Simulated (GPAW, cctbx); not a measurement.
# What do these deviations say about the bonding?

(ZnS)2(ZnSe)2, P-4m2 (no. 115), a = 3.9546 Å, b = 3.9546 Å, c = 11.1805 Å, α = 90.00°, β = 90.00°, γ = 90.00°.

```
atom  mult.    x    y       z
 Se1      2  1/2    0  0.3682
 Zn1      2    0    0  0.7637
 Zn2      1  1/2  1/2       0
 Zn3      1  1/2  1/2     1/2
  S1      2  1/2    0  0.8816
```

The cell is a (ZnS)2(ZnSe)2 superlattice along [001] of the zinc-blende type, started at the mean lattice constant and relaxed freely, with no substrate.

Absolute values of the static structure factors of the conventional cell from DFT (PBE, GPAW) against free spherical atoms, in electrons:

| hkl | d (Å) | free atoms | crystal |
| --- | --- | --- | --- |
| 001 | 11.181 | 17.19 | 17.20 |
| 002 | 5.590 | 2.20 | 2.21 |
| 100 | 3.955 | 0.00 | 0.00 |
| 101 | 3.728 | 26.73 | 26.70 |
| 003 | 3.727 | 17.67 | 17.79 |
| 102 | 3.228 | 131.92 | 132.16 |
| 110 | 2.796 | 20.82 | 20.14 |
| 004 | 2.795 | 19.03 | 18.38 |
| 111 | 2.713 | 24.63 | 24.53 |
| 103 | 2.712 | 20.02 | 19.90 |

**Question.** Which way does charge move, and which reflections show it best?

Project each element's phase sum on the total phase. |F| rises if density moves to atoms that scatter in phase and falls if it moves to atoms that scatter against it; the rule is for low angles, since changes of shape take over beyond. Where all elements are in phase the terms compete, and the compactness of the donor's and the acceptor's density matters too.

| hkl | Se in phase | Zn in phase | S in phase | change (e) | (%) |
| --- | --- | --- | --- | --- | --- |
| 001 | +1.4 | -0.2 | -1.5 | +0.01 | +0.1 |
| 002 | +0.2 | 0.0 | -0.2 | +0.01 | +0.2 |
| 100 | 0.0 | 0.0 | 0.0 | 0.00 | - |
| 101 | +1.5 | 0.0 | -1.3 | -0.03 | -0.1 |
| 003 | +1.6 | -0.5 | -1.2 | +0.12 | +0.7 |
| 102 | +1.2 | +3.1 | +1.2 | +0.24 | +0.2 |
| 110 | -2.0 | +4.0 | -2.0 | -0.67 | -3.2 |
| 004 | -2.0 | +3.9 | -2.0 | -0.65 | -3.4 |

Low-angle reflections that set elements apart and change by more than 0.05 e: 003, 110 and 004 (001, 002 and 101 hardly move and tell little). The signs fit a gain of density on Se and S and a loss on Zn. The best witness is 004, -3.4 %, where S enters with -2.0. The real-space density agrees: Voronoi charges Se -0.24, Zn +0.26, S -0.28 e. The shortest bond, Zn–S, has Δρ = +0.09 e/Å³ at its midpoint, a covalent bond charge.

What the underlying runs cost (Zn2SeS), on shared hosts:

| program | run | level | atoms | k-mesh | cutoff | hardware | wall time |
| --- | --- | --- | --- | --- | --- | --- | --- |
| GPAW | relaxation | PBE | 8 | 6×6×2 | 570 eV | 4 MPI ranks of Arm Neoverse V1 | 3.6 min |
| GPAW | SCF and density | PBE | 8 | 6×6×3 | 450 eV | 4 MPI ranks of Arm Neoverse V1 | 24 s |
| cctbx | structure factors | – | – | – | – | 1 thread of Arm Neoverse V1 | 0.3 s |

Each time is that of one step. Some steps read the files of earlier runs, which need not all be listed here.

[Outputs are excerpts: Python notices, other lines and further rows are left out; steps that failed or that the build refused (PBEsol, TPSS) are not shown.]

[Logs are printed without paths, hosts, clocks, repeated set-up lines and the standing remarks that a program may print on its own settings, such as how far it seeks lower states.]
